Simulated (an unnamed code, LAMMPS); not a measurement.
# A ladder of settings on Li+ BF4- in dimethyl sulfoxide at 330 K (96 atoms), part 2 of 3

One fixed geometry of Li+ BF4- in dimethyl sulfoxide at 330 K (96 atoms) is solved on a ladder of settings. A setting counts as converged where the r.m.s. difference of forces stays under 1 % of the r.m.s. force.

unnamed code; Kohn-Sham DFT, PBE+D4, PAW (set soft_2), plane waves.

The cell: 18 C, 9 S, 9 O, 54 H, 1 B, 4 F and 1 Li. The network of contacts between molecules at the start is that of the classical potential that made the cell. The density was typed from a rule of thumb and may lie off the real one at this temperature. The Brillouin zone is sampled at Γ only, in a cell whose shortest periodic width is 10 Å.

So far. Step 4 (Cutoff 350 eV): Forces differ from the reference by 19 meV/Å r.m.s., 2.6 % of their size, over a tolerance of 1 %; the energy by +24 meV/atom and the pressure by +0.12 GPa.

## Step 5: Dispersion D3(BJ)+ATM

One dispersion term is swapped for another; the reference holds D4. Such a term doesn't depend on the density, so the levels stay.

This step: Kohn-Sham DFT, PBE+D3(BJ) with three-body term, PAW (set soft_2), plane waves (unnamed code).

input.yaml

```yaml
crystal:
  lattice:
    - [10.46989, 0.0, 0.0]
    - [0.0, 10.46989, 0.0]
    - [0.0, 0.0, 10.46989]
  atoms:
    [... the 96 atom lines of step 3 ...]
kpoints:
  mp_grid: { grid: [1, 1, 1] }
hamiltonian:
  xc: pbe
  dispersion: d3bjatm
scf:
  occupations: { method: fixed }
output:
  forces: true
  stress: true
  populations: true
  dos:
    method: { smearing: { sigma: 0.1 } }
    de: 0.1
    projected: { site_lists: { B: [B], C: [C], F: [F], H: [H], Li: [Li] } }
  eigenvalues: true
```

Command:

```sh
dft run input.yaml --threads 4 --pin off --max-ram 8192MiB --backend cpu --events-out ev --progress --plain --runs-dir out
```

Numbers of over 12 decimals in the logs are rounded to 6 here.

The log of the run:

```text
[...]
Crystal: 96 atoms, lattice volume = 1147.695 Å³
Basis set: ecut = 420 eV, 22575 PW (Γ), exchange–correlation on 144×144×144 points (8 copies of the dense FFT grid, shifted against one another)
Bands: 230, of which v1, the nominal top of the filled ones, is band 134 counted from 1 (133 counted from 0)
Symmetry: 1 space group operations
[...]
k-points: 1
[...]
SCF iter   1: F=—  HF=-22203.288750 eV  |F-HF|=—  |Δ(HF+E_count)|=         —  Δρ=7.22e-3  dr2=8.40e-1  ethr=1.77e-3  ⟨swp⟩=5.0  Hψ=840  notcnv=0  defer=94
[...]
SCF iter   9: F=—  HF=-22203.097135 eV  |F-HF|=—  |Δ(HF+E_count)|=   2.27e-7  Δρ=7.55e-6  dr2=5.80e-7  ethr=7.16e-10  ⟨swp⟩=2.0  Hψ=271  notcnv=0  defer=91
SCF iter  10: F=-22203.097135 eV  HF=-22203.097135 eV  |F-HF|=1.56e-8  |Δ(HF+E_count)|=   2.84e-8  Δρ=2.14e-6  dr2=5.63e-8  ethr=3.73e-11  ⟨swp⟩=16.0  Hψ=1798  notcnv=0
SCF 1 converged in 10 iterations: F = -22203.097135 eV  dr2 = 5.63e-8
[...]
SCF converged after 10 iterations
Free energy (F): -22203.097135 eV
[...]
Internal energy: -22203.097135 eV  (E = F + TS)
E sigma→0 (E₀):  -22203.097135 eV
Fermi energy:    -0.062384 eV
[...]
Σ components = -22203.097135   (vs F -22203.097135, Δ=0.00e0)
--- Forces (eV/Å), atoms counted from 1 ---
  atom   1  C     -1.49228029    -1.09531138    -0.20882374
  atom   2  S      1.08732757     0.17671037     0.85740426
  atom   3  C      1.34475898     0.92835246     0.17028638
  atom   4  O     -0.03723764     0.19549318    -0.39954930
[...]
atom  96  Li    -0.07220019    -0.61134352     0.08763785
  max |Σ_I F_I| component: 7.67e-5 eV/Å
--- Stress (GPa, compression-positive) ---
        0.512126       0.264654      -0.323827
        0.264652      -0.773873       0.788271
       -0.323828       0.788270       0.285042
  P = ⅓ Tr σ = 0.0078 GPa (0.078 kbar)
--- Band table (eV) ---
[...]
--- Löwdin populations: 96 sites ---
  site symbol       q [e]
     0      C      4.5862
     1      S      4.8512
     2      C      4.5747
[...]
95     Li      2.2797
  spilling = 0.016625 (of n_electrons = 268.000000)
```

It took 11 s on 4 threads of Arm Neoverse V2, shared host; peak memory 1.2 GiB; 40 s of CPU time.

Forces differ from the reference by 2.5 meV/Å r.m.s., 0.35 % of their size.

## Step 6: Functional RPBE+D4

This functional strengthens the gradient correction of exchange, which tends to weaken binding against PBE. Besides, the parameters of the dispersion term change with the functional.

This step: Kohn-Sham DFT, RPBE+D4, PAW (set soft_2), plane waves (unnamed code).

input.yaml, as its differences from that of step 5:

```diff
@@ -10,4 +10,4 @@
 hamiltonian:
-  xc: pbe
-  dispersion: d3bjatm
+  xc: rpbe
+  dispersion: d4
 scf:
@@ -19,3 +19,3 @@
   dos:
-    method: { smearing: { sigma: 0.1 } }
+    method: { smearing: { sigma: 0.08 } }
     de: 0.1
```

The log of the run:

```text
[...]
Crystal: 96 atoms, lattice volume = 1147.695 Å³
Basis set: ecut = 420 eV, 22575 PW (Γ), exchange–correlation on 144×144×144 points (8 copies of the dense FFT grid, shifted against one another)
Bands: 230, of which v1, the nominal top of the filled ones, is band 134 counted from 1 (133 counted from 0)
Symmetry: 1 space group operations
[...]
k-points: 1
[...]
SCF iter   1: F=—  HF=-22298.800472 eV  |F-HF|=—  |Δ(HF+E_count)|=         —  Δρ=8.56e-3  dr2=1.04e0  ethr=1.77e-3  ⟨swp⟩=5.0  Hψ=843  notcnv=0  defer=92
[...]
SCF iter   9: F=—  HF=-22298.581192 eV  |F-HF|=—  |Δ(HF+E_count)|=   5.13e-7  Δρ=7.57e-6  dr2=6.61e-7  ethr=1.19e-9  ⟨swp⟩=2.0  Hψ=270  notcnv=0  defer=91
SCF iter  10: F=-22298.581192 eV  HF=-22298.581192 eV  |F-HF|=8.48e-8  |Δ(HF+E_count)|=   1.62e-7  Δρ=2.44e-6  dr2=7.12e-8  ethr=3.73e-11  ⟨swp⟩=16.0  Hψ=1756  notcnv=0
SCF 1 converged in 10 iterations: F = -22298.581192 eV  dr2 = 7.12e-8
[...]
SCF converged after 10 iterations
Free energy (F): -22298.581192 eV
[...]
Internal energy: -22298.581192 eV  (E = F + TS)
E sigma→0 (E₀):  -22298.581192 eV
Fermi energy:    0.049410 eV
[...]
Σ components = -22298.581192   (vs F -22298.581192, Δ=0.00e0)
--- Forces (eV/Å), atoms counted from 1 ---
  atom   1  C     -1.41370672    -1.03206337    -0.23119480
  atom   2  S      1.14369288     0.12683883     0.65211134
  atom   3  C      1.26941545     1.03824679     0.20782383
  atom   4  O     -0.04513673     0.09170228    -0.25523189
[...]
atom  96  Li    -0.07578139    -0.60275643     0.09168186
  max |Σ_I F_I| component: 1.38e-4 eV/Å
--- Stress (GPa, compression-positive) ---
        0.886083       0.280850      -0.297367
        0.280848      -0.400101       0.732984
       -0.297368       0.732982       0.661084
  P = ⅓ Tr σ = 0.3824 GPa (3.824 kbar)
--- Band table (eV) ---
[...]
--- Löwdin populations: 96 sites ---
  site symbol       q [e]
     0      C      4.5720
     1      S      4.8530
     2      C      4.5615
[...]
95     Li      2.2706
  spilling = 0.017064 (of n_electrons = 268.000000)
```

It took 11 s on 4 threads; peak memory 1.2 GiB.

Forces differ from the reference by 63 meV/Å r.m.s., 8.7 % of their size; the pressure by +0.37 GPa and the gap by +0.093 eV.

## Step 7: Functional revPBE+D4

This functional strengthens the gradient correction of exchange, which tends to weaken binding against PBE. Besides, the parameters of the dispersion term change with the functional.

This step: Kohn-Sham DFT, revPBE+D4, PAW (set soft_2), plane waves (unnamed code).

input.yaml, the sections that differ from step 6:

```yaml
hamiltonian:
  xc: revpbe
  dispersion: d4
output:
  forces: true
  stress: true
  populations: intrinsic
  dos:
    method: { smearing: { sigma: 0.1 } }
    de: 0.1
    projected: { site_lists: { B: [B], C: [C], F: [F], H: [H], Li: [Li] } }
  eigenvalues: true
# crystal, kpoints, scf: as in step 6
```

The log of the run:

```text
[...]
Crystal: 96 atoms, lattice volume = 1147.695 Å³
Basis set: ecut = 420 eV, 22575 PW (Γ), exchange–correlation on 144×144×144 points (8 copies of the dense FFT grid, shifted against one another)
Bands: 230, of which v1, the nominal top of the filled ones, is band 134 counted from 1 (133 counted from 0)
Symmetry: 1 space group operations
[...]
k-points: 1
[...]
SCF iter   1: F=—  HF=-22273.811763 eV  |F-HF|=—  |Δ(HF+E_count)|=         —  Δρ=8.27e-3  dr2=1.01e0  ethr=1.77e-3  ⟨swp⟩=5.0  Hψ=841  notcnv=0  defer=94
[...]
SCF iter   9: F=—  HF=-22273.625076 eV  |F-HF|=—  |Δ(HF+E_count)|=   2.68e-7  Δρ=7.68e-6  dr2=6.22e-7  ethr=8.60e-10  ⟨swp⟩=2.0  Hψ=270  notcnv=0  defer=93
SCF iter  10: F=-22273.625076 eV  HF=-22273.625076 eV  |F-HF|=3.01e-8  |Δ(HF+E_count)|=   8.54e-8  Δρ=2.19e-6  dr2=5.83e-8  ethr=3.73e-11  ⟨swp⟩=16.0  Hψ=1711  notcnv=0
SCF 1 converged in 10 iterations: F = -22273.625076 eV  dr2 = 5.83e-8
[...]
SCF converged after 10 iterations
Free energy (F): -22273.625076 eV
[...]
Internal energy: -22273.625076 eV  (E = F + TS)
E sigma→0 (E₀):  -22273.625076 eV
Fermi energy:    0.042479 eV
[...]
Σ components = -22273.625076   (vs F -22273.625076, Δ=0.00e0)
--- Forces (eV/Å), atoms counted from 1 ---
  atom   1  C     -1.42153164    -1.04169541    -0.22530970
  atom   2  S      1.13507210     0.12134417     0.71501674
  atom   3  C      1.27944967     1.02013032     0.19927116
  atom   4  O     -0.04209546     0.12605500    -0.30483834
[...]
atom  96  Li    -0.07500160    -0.60132310     0.09216015
  max |Σ_I F_I| component: 1.25e-4 eV/Å
--- Stress (GPa, compression-positive) ---
        0.725494       0.279153      -0.296323
        0.279151      -0.568157       0.744443
       -0.296324       0.744441       0.484135
  P = ⅓ Tr σ = 0.2138 GPa (2.138 kbar)
--- Band table (eV) ---
[...]
--- intrinsic populations: 96 sites ---
  site symbol       q [e]
     0      C      4.6687
     1      S      4.9038
     2      C      4.6573
[...]
95     Li      2.2758
  spilling = -0.000000 (of n_electrons = 268.000000)
```

Run time: 11 s. Hardware: 4 threads; peak memory 1.2 GiB.

Forces differ from the reference by 49 meV/Å r.m.s., 6.7 % of their size; the pressure by +0.20 GPa and the gap by +0.094 eV.

## Step 8: Norm-conserving potentials (1320 eV)

The potentials are swapped, which tests an error that a higher cutoff doesn't remove. Both sets freeze the same number of core electrons. Besides, the cutoff goes from 420 to 1320 eV.

This step: Kohn-Sham DFT, PBE+D4, norm-conserving pseudopotentials, plane waves (unnamed code).

input.yaml, the sections that differ from step 7:

```yaml
hamiltonian:
  xc: pbe
  dispersion: d4
  pseudopotentials: { kind: nc }
output:
  forces: true
  stress: true
  populations: true
  dos:
    method: { smearing: { sigma: 0.08 } }
    de: 0.1
    projected: { site_lists: { B: [B], C: [C], F: [F], H: [H], Li: [Li] } }
  eigenvalues: true
# crystal, kpoints, scf: as in step 7
```

The log of the run:

```text
[...]
Crystal: 96 atoms, lattice volume = 1147.695 Å³
Basis set: ecut = 1320 eV, 124823 PW (Γ), exchange–correlation on 250×250×250 points (8 copies of the dense FFT grid, shifted against one another)
Bands: 230, of which v1, the nominal top of the filled ones, is band 134 counted from 1 (133 counted from 0)
Symmetry: 1 space group operations
[...]
k-points: 1
[...]
SCF iter   1: F=—  HF=-13766.467814 eV  |F-HF|=—  |Δ(HF+E_count)|=         —  Δρ=1.17e-1  dr2=1.97e2  ethr=3.10e-3  ⟨swp⟩=6.0  Hψ=958  notcnv=0  defer=94
[...]
SCF iter  12: F=—  HF=-13703.962682 eV  |F-HF|=—  |Δ(HF+E_count)|=   3.19e-7  Δρ=3.57e-6  dr2=1.72e-7  ethr=3.78e-10  ⟨swp⟩=2.0  Hψ=270  notcnv=0  defer=94
SCF iter  13: F=-13703.962682 eV  HF=-13703.962682 eV  |F-HF|=5.97e-9  |Δ(HF+E_count)|=   7.03e-8  Δρ=1.59e-6  dr2=3.01e-8  ethr=3.73e-11  ⟨swp⟩=23.0  Hψ=2512  notcnv=0
SCF 1 converged in 13 iterations: F = -13703.962682 eV  dr2 = 3.01e-8
SCF converged after 13 iterations
Free energy (F): -13703.962682 eV
[...]
Internal energy: -13703.962682 eV  (E = F + TS)
E sigma→0 (E₀):  -13703.962682 eV
Fermi energy:    -0.055520 eV
[...]
Σ components = -13703.962682   (vs F -13703.962682, Δ=0.00e0)
--- Forces (eV/Å), atoms counted from 1 ---
  atom   1  C     -1.47750893    -1.08445989    -0.20339239
  atom   2  S      1.08697478     0.16370981     0.84481840
  atom   3  C      1.33647912     0.93225734     0.18256711
  atom   4  O     -0.03811950     0.20252263    -0.40046256
[...]
atom  96  Li    -0.06859540    -0.61848821     0.08957991
  max |Σ_I F_I| component: 3.80e-5 eV/Å
--- Stress (GPa, compression-positive) ---
        0.488653       0.264468      -0.315816
        0.264468      -0.797525       0.789713
       -0.315816       0.789713       0.260503
  P = ⅓ Tr σ = -0.0161 GPa (-0.161 kbar)
--- Band table (eV) ---
[...]
--- Löwdin populations: 96 sites ---
  site symbol       q [e]
     0      C      4.5570
     1      S      4.8451
     2      C      4.5481
[...]
95     Li      2.2831
  spilling = 0.016979 (of n_electrons = 268.000000)
```

Wall time 56 s (4 threads); peak memory 4.3 GiB; 3.6 min of CPU time.

Forces differ from the reference by 8.1 meV/Å r.m.s., 1.1 % of their size; the pressure by -0.031 GPa and the gap by -0.011 eV. It took 56 s and 13 cycles; the reference's time can't be set against it, since the two runs asked for unlike analyses.

## Step 9: Accuracy high

The program's preset is set to high. The cutoff stays at 420 eV, so this doesn't test the plane-wave basis.

This step: Kohn-Sham DFT, PBE+D4, PAW (set soft_2), plane waves (unnamed code).

input.yaml, as its differences from that of step 8:

```diff
@@ -12,3 +12,2 @@
   dispersion: d4
-  pseudopotentials: { kind: nc }
 scf:
@@ -24 +23,2 @@
   eigenvalues: true
+accuracy: high
```

The log of the run:

```text
[...]
Crystal: 96 atoms, lattice volume = 1147.695 Å³
Basis set: ecut = 420 eV, 22575 PW (Γ), exchange–correlation on 160×160×160 points (8 copies of the dense FFT grid, shifted against one another)
Bands: 230, of which v1, the nominal top of the filled ones, is band 134 counted from 1 (133 counted from 0)
Symmetry: 1 space group operations
[...]
k-points: 1
[...]
SCF iter   1: F=—  HF=-22203.154151 eV  |F-HF|=—  |Δ(HF+E_count)|=         —  Δρ=7.23e-3  dr2=8.40e-1  ethr=1.77e-3  ⟨swp⟩=5.0  Hψ=840  notcnv=0  defer=94
[...]
SCF iter  12: F=—  HF=-22202.962441 eV  |F-HF|=—  |Δ(HF+E_count)|=  2.11e-10  Δρ=4.54e-7  dr2=2.24e-9  ethr=7.76e-12  ⟨swp⟩=2.0  Hψ=272  notcnv=0
SCF iter  13: F=-22202.962441 eV  HF=-22202.962441 eV  |F-HF|=7.64e-11  |Δ(HF+E_count)|=  3.31e-10  Δρ=1.96e-7  dr2=4.37e-10  ethr=1.00e-12  ⟨swp⟩=4.0  Hψ=582  notcnv=0
SCF 1 converged in 13 iterations: F = -22202.962441 eV  dr2 = 4.37e-10
[...]
SCF converged after 13 iterations
Free energy (F): -22202.962441 eV
[...]
Internal energy: -22202.962441 eV  (E = F + TS)
E sigma→0 (E₀):  -22202.962441 eV
Fermi energy:    -0.062377 eV
[...]
Σ components = -22202.962441   (vs F -22202.962441, Δ=0.00e0)
--- Forces (eV/Å), atoms counted from 1 ---
  atom   1  C     -1.49333363    -1.10129378    -0.21179903
  atom   2  S      1.08916383     0.17500014     0.85902166
  atom   3  C      1.34583881     0.92509686     0.17044710
  atom   4  O     -0.03753319     0.19769990    -0.40425336
[...]
atom  96  Li    -0.06965058    -0.61383472     0.09050565
  max |Σ_I F_I| component: 3.41e-6 eV/Å
--- Stress (GPa, compression-positive) ---
        0.517967       0.266573      -0.317670
        0.266572      -0.766347       0.787951
       -0.317671       0.787950       0.292979
  P = ⅓ Tr σ = 0.0149 GPa (0.149 kbar)
--- Band table (eV) ---
[...]
--- Löwdin populations: 96 sites ---
  site symbol       q [e]
     0      C      4.5862
     1      S      4.8512
     2      C      4.5747
[...]
95     Li      2.2797
  spilling = 0.016624 (of n_electrons = 268.000000)
```

Wall time 13 s (4 threads); peak memory 1.3 GiB.

Forces differ from the reference by 0.011 meV/Å r.m.s., 0.0015 % of their size, well within a tolerance of 1 %.

## Step 10: With scf.lower_state_search = "light"

Changed here: scf.lower_state_search = "light".

input.yaml, the sections that differ from step 9:

```yaml
scf:
  occupations: { method: fixed }
  lower_state_search: light
output:
  forces: true
  stress: true
  populations: intrinsic
  dos:
    method: { smearing: { sigma: 0.15 } }
    de: 0.1
    projected: { site_lists: { B: [B], C: [C], F: [F], H: [H], Li: [Li] } }
  eigenvalues: true
# crystal, kpoints, hamiltonian: as in step 9
# accuracy: removed
```

The log of the run:

```text
[...]
Crystal: 96 atoms, lattice volume = 1147.695 Å³
Basis set: ecut = 420 eV, 22575 PW (Γ), exchange–correlation on 144×144×144 points (8 copies of the dense FFT grid, shifted against one another)
Bands: 230, of which v1, the nominal top of the filled ones, is band 134 counted from 1 (133 counted from 0)
Symmetry: 1 space group operations
[...]
k-points: 1
[...]
SCF iter   1: F=—  HF=-22203.154056 eV  |F-HF|=—  |Δ(HF+E_count)|=         —  Δρ=7.22e-3  dr2=8.40e-1  ethr=1.77e-3  ⟨swp⟩=5.0  Hψ=840  notcnv=0  defer=94
[...]
SCF iter   9: F=—  HF=-22202.962440 eV  |F-HF|=—  |Δ(HF+E_count)|=   2.27e-7  Δρ=7.55e-6  dr2=5.80e-7  ethr=7.16e-10  ⟨swp⟩=2.0  Hψ=271  notcnv=0  defer=91
SCF iter  10: F=-22202.962440 eV  HF=-22202.962440 eV  |F-HF|=1.56e-8  |Δ(HF+E_count)|=   2.84e-8  Δρ=2.14e-6  dr2=5.63e-8  ethr=3.73e-11  ⟨swp⟩=16.0  Hψ=1798  notcnv=0
SCF 1 converged in 10 iterations: F = -22202.962440 eV  dr2 = 5.63e-8
[...]
SCF converged after 10 iterations
Free energy (F): -22202.962440 eV
[...]
Internal energy: -22202.962440 eV  (E = F + TS)
E sigma→0 (E₀):  -22202.962440 eV
Fermi energy:    -0.062384 eV
[...]
Σ components = -22202.962440   (vs F -22202.962440, Δ=0.00e0)
--- Forces (eV/Å), atoms counted from 1 ---
  atom   1  C     -1.49333068    -1.10131223    -0.21179212
  atom   2  S      1.08916517     0.17499869     0.85901424
  atom   3  C      1.34583593     0.92507871     0.17044012
  atom   4  O     -0.03753311     0.19772260    -0.40427170
[...]
atom  96  Li    -0.06967348    -0.61383516     0.09050810
  max |Σ_I F_I| component: 7.67e-5 eV/Å
--- Stress (GPa, compression-positive) ---
        0.517929       0.266573      -0.317678
        0.266571      -0.766373       0.787956
       -0.317679       0.787955       0.292968
  P = ⅓ Tr σ = 0.0148 GPa (0.148 kbar)
--- Band table (eV) ---
[...]
--- intrinsic populations: 96 sites ---
  site symbol       q [e]
     0      C      4.6752
     1      S      4.9011
     2      C      4.6632
[...]
95     Li      2.2842
  spilling = 0.000000 (of n_electrons = 268.000000)
```

Elapsed: 11 s, on 4 threads; peak memory 1.2 GiB.

Forces differ from the reference by 0.001 meV/Å r.m.s., 1.0e-4 % of their size. The change had no effect here: energy, forces and cycles are those of the reference.

## Step 11: What each setting buys

Differences are against the plane-wave reference (Kohn-Sham DFT, PBE+D4, PAW (set soft_2), plane waves), whose r.m.s. force component is 0.722 eV/Å. Energies are set beside the reference only for runs with its functional, potentials and electron count. The program adds a Pulay correction for the finite basis to its stress, so pressure follows the cutoff otherwise than in a code without one. Times are for 4 threads of Arm Neoverse V2, shared host. The reference's time includes grids, which some other runs skip.

| run | Δ force, r.m.s. (meV/Å) | share of r.m.s. force (%) | Δ energy (meV/atom) | Δ pressure (GPa) | Δ gap (eV) | cycles | time | host memory (GiB) |
| --- | --- | --- | --- | --- | --- | --- | --- | --- |
| reference | - | - | - | - | - | 10 | 11 s | 1.2 |
| cutoff 350 eV | 18.7 | 2.60 | 24.3 | 0.116 | -0.0026 | 10 | 8.2 s | 0.97 |
| dispersion D3(BJ)+ATM | 2.51 | 0.348 | - | -0.0071 | 0 | 10 | 11 s | 1.2 |
| functional RPBE+D4 | 62.6 | 8.67 | - | 0.367 | 0.0934 | 10 | 11 s | 1.2 |
| functional revPBE+D4 | 48.7 | 6.74 | - | 0.199 | 0.0937 | 10 | 11 s | 1.2 |
| norm-conserving potentials (1320 eV) | 8.11 | 1.12 | - | -0.031 | -0.0112 | 13 | 56 s | 4.3 |
| accuracy high | 0.011 | 0.0015 | 0 | 0 | 0 | 13 | 13 s | 1.3 |
| scf.lower_state_search = "light" | 0.001 | 1.0e-4 | 0 | 0 | 0 | 10 | 11 s | 1.2 |

[end of part 2 of 3]

[Logs are printed without paths, hosts, clocks, repeated set-up lines and the standing remarks that a program may print on its own settings, such as how far it seeks lower states.]

[Hosts, paths, dates, database ids (printed as entryN), source tags and the programs' standing remarks are cut or masked in the printed files.]
